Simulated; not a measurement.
Computed results, one entry a study.

### 3-layer 2H-CrOSe (2H stacking) in a perpendicular field

The cell holds 9 atoms: 3 Se, 3 Cr and 3 O. Its edges and angles: a = 2.900 Å, b = 2.900 Å, c = 31.735 Å, α = 90.0°, β = 90.0°, γ = 120.0°. Regions: layer 1: 2H-CrOSe, 3 atoms (1 Se, 1 Cr and 1 O); layer 2: 2H-CrOSe, 3 atoms (1 Se, 1 Cr and 1 O); layer 3: 2H-CrOSe, 3 atoms (1 Se, 1 Cr and 1 O). Vacuum lies along c.

* method: plane-wave DFT, r2SCAN-D4, built-in PAW (and 1 further level or step)
* program: unnamed code
* settings of one run: cutoff 500 eV, 18×18×1 k-mesh, smearing width 0.05 eV, 3 layers, stack 3-layer 2H-CrOSe (2H stacking), PAW set soft 2
* cost: 8 runs, 14 min in all on 4 threads of Arm Neoverse V1, shared host (the runs of this entry)
* notes: This run has no spin polarisation, although Cr can carry a moment. The program’s warnings: dispersion switch in reach and xc potential rough in thin density. There is no gap over 0.03 eV, with or without the field. The main runs have no spin polarisation; a magnetic state could lie lower and would change these results. Spin-orbit coupling is left out.
* gap without field: none
* work function, upper face: 6.82 eV
* step between the vacuum levels: 2.92 eV
* equivalent conductor thickness, atoms held: 15.4 Å

The induced dipole equals that of a perfect conductor 15.43 Å thick, while the outer atoms lie 13.74 Å apart. The two faces differ: the vacuum level above lies 2.92 eV higher than the one below.

[Hosts, paths, dates, database ids (printed as entryN), source tags and the programs' standing remarks are cut or masked in the printed files.]

[Maps of the electrostatic potential energy from the program leave out the sawtooth potential of an applied field or a dipole correction, so their vacuum need not be flat; planar profiles and work functions include it.]
